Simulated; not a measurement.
# Simulated STM of V monolayer on Al(100), started ferromagnetic, part 3 of 4

Aim: Tersoff-Hamann images and vacuum spectra of V monolayer on Al(100), started ferromagnetic.

Plane-wave DFT, PBE, built-in PAW (the session's first sound run).

So far, work function, upper face (eV): step 2 (relaxation) 4.39.

In doubt: warnings of the run leave room for a lower electronic state (step 3), so energies may not be the lowest and differences between runs may mislead.

### Step 3. Band densities for the images (continued)

Level of this step: plane-wave DFT, PBE, built-in PAW; Tersoff-Hamann images.

The local density of states 4 A over the top atom by energy, zero at the Fermi level; values in e/(Å³ eV):

```csv
energy (eV),mean over the cell,over the first top atom,over the second top atom,over V (atom 9),over Al (atom 7)
-1.90,6.3e-6,6.0e-6,6.0e-6,6.0e-6,6.5e-6
-1.70,5.9e-6,5.4e-6,5.4e-6,5.4e-6,6.3e-6
-1.50,9.2e-6,8.7e-6,8.7e-6,8.7e-6,9.6e-6
-1.30,1.3e-5,1.1e-5,1.1e-5,1.1e-5,1.4e-5
-1.10,1.0e-5,8.5e-6,8.5e-6,8.5e-6,1.2e-5
-0.90,2.5e-5,2.2e-5,2.2e-5,2.2e-5,2.7e-5
-0.70,1.6e-4,1.6e-4,1.6e-4,1.6e-4,1.6e-4
-0.50,3.3e-4,3.2e-4,3.2e-4,3.2e-4,3.3e-4
-0.30,4.0e-5,3.7e-5,3.7e-5,3.7e-5,4.2e-5
-0.10,6.8e-5,5.7e-5,5.7e-5,5.7e-5,7.8e-5
-0.05,8.8e-5,7.1e-5,7.1e-5,7.1e-5,1.0e-4
0.05,7.3e-5,7.1e-5,7.1e-5,7.1e-5,7.4e-5
0.10,8.4e-5,8.4e-5,8.4e-5,8.4e-5,8.3e-5
0.30,3.2e-4,3.3e-4,3.3e-4,3.3e-4,3.1e-4
0.50,6.5e-5,7.8e-5,7.8e-5,7.8e-5,5.2e-5
0.70,8.5e-5,9.1e-5,9.1e-5,9.1e-5,7.8e-5
0.90,1.2e-4,1.4e-4,1.4e-4,1.4e-4,1.1e-4
1.10,1.4e-4,1.5e-4,1.5e-4,1.5e-4,1.3e-4
1.30,2.3e-4,2.5e-4,2.5e-4,2.5e-4,2.2e-4
1.50,2.3e-4,2.4e-4,2.4e-4,2.4e-4,2.2e-4
1.70,2.2e-4,2.3e-4,2.3e-4,2.3e-4,2.0e-4
1.90,2.8e-4,3.0e-4,3.0e-4,3.0e-4,2.7e-4
```

Table of spin polarisation of the vacuum states at 4 A by energy, zero at the Fermi level:

| energy (eV) | mean over the cell | over the first top atom | over the second top atom | over V (atom 9) | over Al (atom 7) |
| --- | --- | --- | --- | --- | --- |
| -1.90 | 0.254 | 0.266 | 0.266 | 0.266 | 0.239 |
| -1.70 | 0.0190 | -0.0169 | -0.0169 | -0.0169 | 0.0490 |
| -1.50 | 0.263 | 0.280 | 0.280 | 0.280 | 0.240 |
| -1.30 | 0.191 | 0.155 | 0.155 | 0.155 | 0.219 |
| -1.10 | 0.0304 | -0.0527 | -0.0527 | -0.0527 | 0.0863 |
| -0.90 | -0.679 | -0.771 | -0.771 | -0.771 | -0.608 |
| -0.70 | 0.714 | 0.733 | 0.733 | 0.733 | 0.697 |
| -0.50 | 0.862 | 0.881 | 0.881 | 0.881 | 0.844 |
| -0.30 | -0.504 | -0.438 | -0.438 | -0.438 | -0.546 |
| -0.10 | -0.799 | -0.686 | -0.686 | -0.686 | -0.869 |
| -0.05 | -0.812 | -0.729 | -0.729 | -0.729 | -0.863 |
| 0.05 | -0.730 | -0.634 | -0.634 | -0.634 | -0.824 |
| 0.10 | -0.675 | -0.592 | -0.592 | -0.592 | -0.770 |
| 0.30 | -0.828 | -0.798 | -0.798 | -0.798 | -0.862 |
| 0.50 | 0.413 | 0.451 | 0.451 | 0.451 | 0.365 |
| 0.70 | 0.544 | 0.506 | 0.506 | 0.506 | 0.601 |
| 0.90 | 0.291 | 0.277 | 0.277 | 0.277 | 0.312 |
| 1.10 | 0.105 | 0.108 | 0.108 | 0.108 | 0.104 |
| 1.30 | -0.0139 | -0.0166 | -0.0166 | -0.0166 | -0.0105 |
| 1.50 | -0.440 | -0.431 | -0.431 | -0.431 | -0.451 |
| 1.70 | -0.0656 | -0.0625 | -0.0625 | -0.0625 | -0.0700 |
| 1.90 | -0.203 | -0.207 | -0.207 | -0.207 | -0.200 |

States from 0 to 1 eV. Table of planar mean of the window's density by height over the top atom:

| height over the top atom (Å) | planar mean of the window's density (e/Å³) |
| --- | --- |
| 1.50 | 0.0186 |
| 1.75 | 0.0118 |
| 2.00 | 0.00735 |
| 2.25 | 0.00454 |
| 2.50 | 0.00279 |
| 2.75 | 0.00170 |
| 3.00 | 0.00103 |
| 3.25 | 6.3e-4 |
| 3.50 | 3.8e-4 |
| 3.75 | 2.3e-4 |
| 4.00 | 1.4e-4 |
| 4.25 | 8.1e-5 |
| 4.50 | 4.8e-5 |
| 4.75 | 2.8e-5 |
| 5.00 | 1.7e-5 |
| 5.25 | 9.8e-6 |
| 5.50 | 5.8e-6 |
| 5.75 | 3.4e-6 |
| 6.00 | 2.0e-6 |
| 6.25 | 1.2e-6 |
| 6.50 | 6.8e-7 |
| 6.75 | 4.0e-7 |
| 7.00 | 2.3e-7 |

Projected DOS per atom over height of the atomic layer and energy from the Fermi level. Layers: Al2 Al2 Al2 Al2 V2 from below.

Values in states/eV, 22 rows by 5 columns, each cell a mean:
```
0.47 0.45 0.45 0.39 0.27
0.61 0.60 0.56 0.49 0.42
0.58 0.43 0.44 0.49 0.45
0.54 0.47 0.46 0.44 0.54
0.54 0.50 0.42 0.42 0.80
0.46 0.37 0.38 0.35 1.40
0.48 0.43 0.40 0.37 3.15
0.45 0.36 0.35 0.35 3.44
0.47 0.36 0.35 0.27 2.60
0.60 0.42 0.44 0.33 2.40
0.55 0.35 0.52 0.26 2.19
0.51 0.35 0.47 0.31 2.44
0.45 0.36 0.34 0.36 1.73
0.43 0.34 0.33 0.46 1.36
0.43 0.35 0.31 0.44 0.68
0.50 0.39 0.42 0.52 0.52
0.45 0.35 0.41 0.46 0.39
0.36 0.34 0.33 0.47 0.30
0.36 0.36 0.36 0.50 0.22
0.26 0.27 0.27 0.37 0.13
0.33 0.34 0.33 0.47 0.15
0.30 0.29 0.29 0.41 0.13
```
Columns: height of the atomic layer (Å) from 8.5 to 16.5 (not evenly spaced); rows upwards: energy from the Fermi level (eV) from -4.97 to 3.92.

Site moment by atom:

```csv
atom,site moment (μB)
Al1,0.014
Al2,0.014
Al3,0.009
Al4,0.009
Al5,0.007
Al6,0.007
Al7,-0.009
Al8,-0.009
V9,0.676
V10,0.676
```

Spin density in the ca plane at fractional y = 0.000, with atoms of Al and V within 0.2 Å of it.

Values in e/Å³, 6 rows by 16 columns, each cell a mean:
```
0.00 0.00 0.00 0.00 0.00 0.00 0.00 0.02 0.18 0.23 0.03 0.00 0.00 0.00 0.00 0.00
0.00 0.00 0.00 0.00 0.00 0.00 0.00 0.00 0.01 0.01 0.01 0.00 0.00 0.00 0.00 0.00
0.00 0.00 0.00 0.00 0.00 0.00 0.00 0.00 0.00 0.00 0.00 0.00 0.00 0.00 0.00 0.00
0.00 0.00 0.00 0.00 0.00 0.00 0.00 0.00 0.00 0.00 0.01 0.00 0.00 0.00 0.00 0.00
0.00 0.00 0.00 0.00 0.00 0.00 0.00 0.01 0.02 0.03 0.01 0.00 0.00 0.00 0.00 0.00
0.00 0.00 0.00 0.00 0.00 0.00 0.00 0.03 0.31 0.40 0.04 0.00 0.00 0.00 0.00 0.00
```
Columns run along c (16.0 Å, from fractional 0.30 to 0.94 of the cell), rows up along a (4.0 Å). Atoms in or near the plane, at fractional coordinates: Al at (0.34, 0.00), Al at (0.42, 0.50), Al at (0.50, 0.00), Al at (0.59, 0.50), V at (0.66, 0.00).

Band density in the ca plane at fractional y = 0.000, with atoms of Al and V within 0.2 Å of it.

Ten steps, logarithmic in the rise over the least value, from '0' (0.00 Å⁻³) to '9' (0.21 Å⁻³), each cell a mean:
```
32111222212221012111124799742100000000000000
32212222222222122211123555542100000000000000
22222222222222222221112223332100000000000000
11112222122221122221011122332110000000000000
11111221012221112320001122322110000000000000
11111221012221112320001122222110000000000000
11111221112221112221011122322110000000000000
22222222222222222221111223332100000000000000
22222222222222222211122344432100000000000000
32112222212221112111124687642100000000000000
32001222212211011111124799742100000000000000
```
Columns run along c (16.0 Å, from fractional 0.30 to 0.94 of the cell), rows up along a (4.0 Å). Atoms in or near the plane, at fractional coordinates: Al at (0.34, 0.00), Al at (0.42, 0.50), Al at (0.50, 0.00), Al at (0.59, 0.50), V at (0.66, 0.00).

Band density in the ca plane at fractional y = 0.000, with atoms of Al and V within 0.2 Å of it.

Ten steps, logarithmic in the rise over the least value, from '0' (0.00 × 1e-1 Å⁻³) to '9' (7.93 × 1e-1 Å⁻³), each cell a mean:
```
22111222111221112211235799753100000000000000
22212222112222222211223566542100000000000000
22222222222222222211122233332100000000000000
11111222122221122221111122322100000000000000
11111221012211112220001122222110000000000000
11111211012211112220001122222110000000000000
11111221112211122221011122322100000000000000
12222222222222222221112223332100000000000000
22222222222222222211123344432100000000000000
22112222112221122211234677643100000000000000
21001222111211012211235899853100000000000000
```
Columns run along c (16.0 Å, from fractional 0.30 to 0.94 of the cell), rows up along a (4.0 Å). Atoms in or near the plane, at fractional coordinates: Al at (0.34, 0.00), Al at (0.42, 0.50), Al at (0.50, 0.00), Al at (0.59, 0.50), V at (0.66, 0.00).

By hand: a state at energy E under a flat barrier decays with κ = 0.512 √(barrier in eV) Å⁻¹. For the window at +0.1 V the mean barrier is 4.41 − (+0.05) = 4.36 eV, so κ = 1.07 Å⁻¹ for states at the zone centre; the fit gives 1.16 Å⁻¹. It is larger, as for states with momentum along the surface, which decay faster.

Over the biases and setpoints the corrugation runs from 0.016 to 0.19 Å.

### Step 4. The same run with other settings

A run with a changed input: it repeats the earlier run that gave the images with kpoints.mp_grid.grid from [16, 16, 1] to [4, 4, 1]; its output block differs too.

Contents of input.yaml:

```yaml
crystal:
  lattice:
    - [4.05, 0.0, 0.0]
    - [0.0, 4.05, 0.0]
    - [0.0, 0.0, 25.1]
  atoms:
    - { symbol: Al, position: [0.0, 0.0, 0.3386454183] }
    - { symbol: Al, position: [0.5, 0.5, 0.3386454183] }
    - { symbol: Al, position: [0.0, 0.5, 0.4193227092] }
    - { symbol: Al, position: [0.5, 0.0, 0.4193227092] }
    - { symbol: Al, position: [0.0, 0.0, 0.502792773] }
    - { symbol: Al, position: [0.5, 0.5, 0.502792773] }
    - { symbol: Al, position: [0.0, 0.5, 0.5879010969] }
    - { symbol: Al, position: [0.5, 0.0, 0.5879010969] }
    - { symbol: V, position: [0.0, 0.0, 0.6584680152], spin: 3.0 }
    - { symbol: V, position: [0.5, 0.5, 0.6584680152], spin: 3.0 }
magnetization:
  spin_polarized: true
kpoints:
  mp_grid: { grid: [4, 4, 1] }
hamiltonian:
  xc: pbe
scf:
  occupations: { method: fermi_dirac, width: 0.05 }
  convergence: { dr2_threshold: 1.0e-09 }
  n_extra_bands: 22
efield:
  axis: 3
  dipole_correction: true
  ramp_position: 0.97
  ramp_width: 0.06
output:
  band_densities: [{ e_range: [-0.5, 0] }, { e_range: [0, 0.5] }]
  write_potential: true
  write_density: true
  volumetric_format: npy
```

Command:

```
> dft run input.yaml --threads 2 --pin off --max-ram 3072MiB --backend cpu --events-out ev --progress --plain --runs-dir out
```

Numbers of over 12 decimals in the logs are rounded to 6 here.

The program printed:

```text
[...]
Crystal: 10 atoms, lattice volume = 411.703 Å³
Basis set: ecut = 420 eV, 8099 PW (Γ)
Bands: 47, of which v1, the nominal top of the filled ones, is band 25 counted from 1 (24 counted from 0)
Symmetry: 16 space group operations
k-points: 6 of 16
[...]
Starting moments: Σ|m| = 6 μB on 2 of 10 sites
[...]
SCF iter   1: F=—  HF=-10124.061545 eV  |F-HF|=—  |Δ(HF+E_count)|=         —  Δρ=4.14e-2 (↑4.14e-2 ↓3.17e-2)  dr2=2.03e1  dr2_m=4.46e0  M=2.434 μB ∫|m|=2.817 μB  β_m=0.50  ethr=3.10e-3  p=-0.000 e·Å  D=-2.85e-7 V/Å  ΔV_dip=0.00 eV  dr2_dipole=5.47e-1  V_vac-E_F(+/−)=6.79/6.79 eV  ⟨swp⟩=9.0  Hψ=2908  notcnv=0  defer=33
[...]
SCF iter  16: F=-10120.755234 eV  HF=-10120.755234 eV  |F-HF|=4.31e-10  |Δ(HF+E_count)|=  3.53e-10  Δρ=8.00e-8 (↑5.60e-8 ↓8.00e-8)  dr2=3.39e-10  dr2_m=1.10e-11  M=0.466 μB ∫|m|=0.809 μB  ethr=1.00e-12  p=-0.018 e·Å  D=-7.96e-3 V/Å  ΔV_dip=0.20 eV  dr2_dipole=1.41e-10  V_vac-E_F(+/−)=4.54/4.34 eV  ⟨swp⟩=20.2  Hψ=3817  notcnv=0
SCF 1 converged in 16 iterations: F = -10120.755234 eV  dr2 = 3.39e-10
[...]
Symmetry: 8 space group operations
[...]
SCF iter   1: F=—  HF=-10120.755234 eV  |F-HF|=—  |Δ(HF+E_count)|=         —  Δρ=7.95e-8 (↑5.53e-8 ↓7.95e-8)  dr2=3.39e-10  dr2_m=1.08e-11  M=0.466 μB ∫|m|=0.809 μB  ethr=1.00e-12  p=-0.018 e·Å  D=-7.96e-3 V/Å  ΔV_dip=0.20 eV  dr2_dipole=1.41e-10  V_vac-E_F(+/−)=4.54/4.34 eV  ⟨swp⟩=1.1  Hψ=2273  notcnv=0
[...]
spin=Collinear: Resta preconditioning applied to the charge; magnetization (m = ρ↑ − ρ↓) channel mixes plain (no charge-response kernel on spin).
SCF iter   2: F=—  HF=-10123.130035 eV  |F-HF|=—  |Δ(HF+E_count)|=    2.37e0  Δρ=2.55e-2 (↑2.34e-2 ↓2.55e-2)  dr2=1.50e2  dr2_m=2.49e-1  M=0.338 μB ∫|m|=2.287 μB  ethr=2.00e-6  p=-0.171 e·Å  D=-7.53e-2 V/Å  ΔV_dip=1.89 eV  dr2_dipole=8.05e1  V_vac-E_F(+/−)=4.96/3.07 eV  ⟨swp⟩=1.0  Hψ=2966  notcnv=0
[...]
SCF iter  14: F=-10120.975236 eV  HF=-10120.975236 eV  |F-HF|=3.64e-12  |Δ(HF+E_count)|=  5.46e-12  Δρ=3.15e-9 (↑2.34e-9 ↓3.15e-9)  dr2=1.34e-12  dr2_m=3.99e-15  M=0.000 μB ∫|m|=4.715 μB  ethr=1.00e-12  p=-0.019 e·Å  D=-8.18e-3 V/Å  ΔV_dip=0.21 eV  dr2_dipole=3.71e-13  V_vac-E_F(+/−)=4.53/4.32 eV  ⟨swp⟩=1.0  Hψ=1176  notcnv=0
SCF 2 converged in 14 iterations: F = -10120.975236 eV  dr2 = 1.34e-12
[...]
SCF iter   2: F=-10120.975236 eV  HF=-10120.975236 eV  |F-HF|=5.46e-12  |Δ(HF+E_count)|=  7.28e-12  Δρ=2.66e-9 (↑2.66e-9 ↓1.99e-9)  dr2=7.61e-13  dr2_m=1.12e-14  M=0.000 μB ∫|m|=4.715 μB  ethr=1.00e-12  p=-0.019 e·Å  D=-8.18e-3 V/Å  ΔV_dip=0.21 eV  dr2_dipole=2.28e-13  V_vac-E_F(+/−)=4.53/4.32 eV  ⟨swp⟩=12.4  Hψ=1942  notcnv=0
SCF 3 converged in 2 iterations: F = -10120.975236 eV  dr2 = 7.61e-13
WARN: the starting moments were not kept: 1 of 2 ended reversed and 1 kept their direction, counting a site from 0.1 of the cell's largest site moment. The largest reversed, site 8 (counted from 0, in the order of the report's site_moments_mub), started with +3.0 μB and closes at -1.9e0 μB in its sphere. The net magnetisation is 6.9e-8 μB in size, at most 0.1 of the 6 μB that the starting moments add up to as vectors [...]
[...]
SCF converged after 2 iterations
Magnetization: 0.0000 μB (25.0000 up, 25.0000 down)
Absolute magnetization: 4.7191 μB (∫|ρ↑−ρ↓|, with the PAW one-centre terms)
[...]
Per-site moments (μB) at R_I (Å): [(0.014538, 1.181310), (-0.014538, 1.181310), (6.0949059202162155e-9, 1.181310), (6.094905892963066e-9, 1.181310), (0.010423, 1.181310), (-0.010423, 1.181310), (1.6996328689913074e-10, 1.109761), (1.699634185078543e-10, 1.109761), (-1.888481, 1.109761), (1.888481, 1.109761)]
Free energy (F): -10120.975236 eV
[...]
Internal energy: -10120.895701 eV  (E = F + TS)
E sigma→0 (E₀):  -10120.935469 eV
Entropy (-TS):   -0.079535 eV (-7.954 meV/atom)
Fermi energy:    0.997120 eV
Dipole field:    D = -0.008180 V/Å  (p = -0.018612 e·Å, saw-weighted, corrected)
Work function:   Φ+ = 4.5263 eV   Φ− = 4.3210 eV
[...]
--- Band table (eV; the first three rows and the last of 12) ---
  k-point 0 ↑: bands = [... 21 lower, 0.3262, 0.6176, 0.6386, 0.6386, 1.2236, 1.5934, 2.0740, 2.0740, ... 18 higher]
  k-point 1 ↑: bands = [... 21 lower, 0.4096, 0.6963, 0.8799, 1.0159, 1.4804, 2.0017, 2.2286, 2.5164, ... 18 higher]
  k-point 2 ↑: bands = [... 21 lower, 0.8323, 0.9754, 1.0681, 1.0865, 1.3719, 1.6262, 1.7075, 1.7639, ... 18 higher]
  k-point 5 ↓: bands = [... 21 lower, -0.1901, -0.0921, -0.0921, 0.5484, 0.9075, 0.9075, 1.0393, 1.2636, ... 18 higher]
--- Band densities, each state counted as filled ---
  window                                       electrons  max residual (eV)  cut levels
  e_range: [-0.5, 0]                 2.375000 + 2.375000             8.1e-7           0
  e_range: [0, 0.5]                  1.812500 + 1.812500             1.7e-6           0
```

Elapsed: 3.8 min, on 2 threads of Arm Neoverse N1, shared host; peak memory 0.93 GiB.

```csv
quantity,this run,earlier run,difference
"work function, upper face (eV)",4.526,4.412,0.11
"work function, lower face (eV)",4.321,4.388,-0.067
dipole along the normal (e·Å),-0.01861,-0.002212,-0.016
total moment (μB),7.00e-8,1.820,-1.8
decay constant at -0.5 V (Å⁻¹),1.104,1.190,-0.086
"corrugation at -0.5 V, setpoint from 3.5 Å (Å)",0.009216,0.09452,-0.085
"corrugation at -0.5 V, setpoint from 3.5 Å, polarised tip (Å)",0.1166,0.05687,0.060
decay constant at +0.5 V (Å⁻¹),1.043,1.032,0.012
"corrugation at +0.5 V, setpoint from 3.5 Å (Å)",0.02043,0.05688,-0.036
```

What moves beyond 0.01 in its unit (for the dipole 0.5 % and 5e-5 e·Å, for corrugations under 0.1 Å a tenth of their size): dipole along the normal (-0.0164 e·Å), total moment (-1.82 μB), work function, upper face (+0.114 eV), corrugation at -0.5 V, setpoint from 3.5 Å, polarised tip (+0.0597 Å) and corrugation at -0.5 V, setpoint from 3.5 Å (-0.0853 Å), among others.

The change shows in the results, which are not taken further.

(Part 3 of 4 ends here.)

[Logs are printed without paths, hosts, clocks, repeated set-up lines and the standing remarks that a program may print on its own settings, such as how far it seeks lower states.]

[Hosts, paths, dates, database ids (printed as entryN), source tags and the programs' standing remarks are cut or masked in the printed files.]
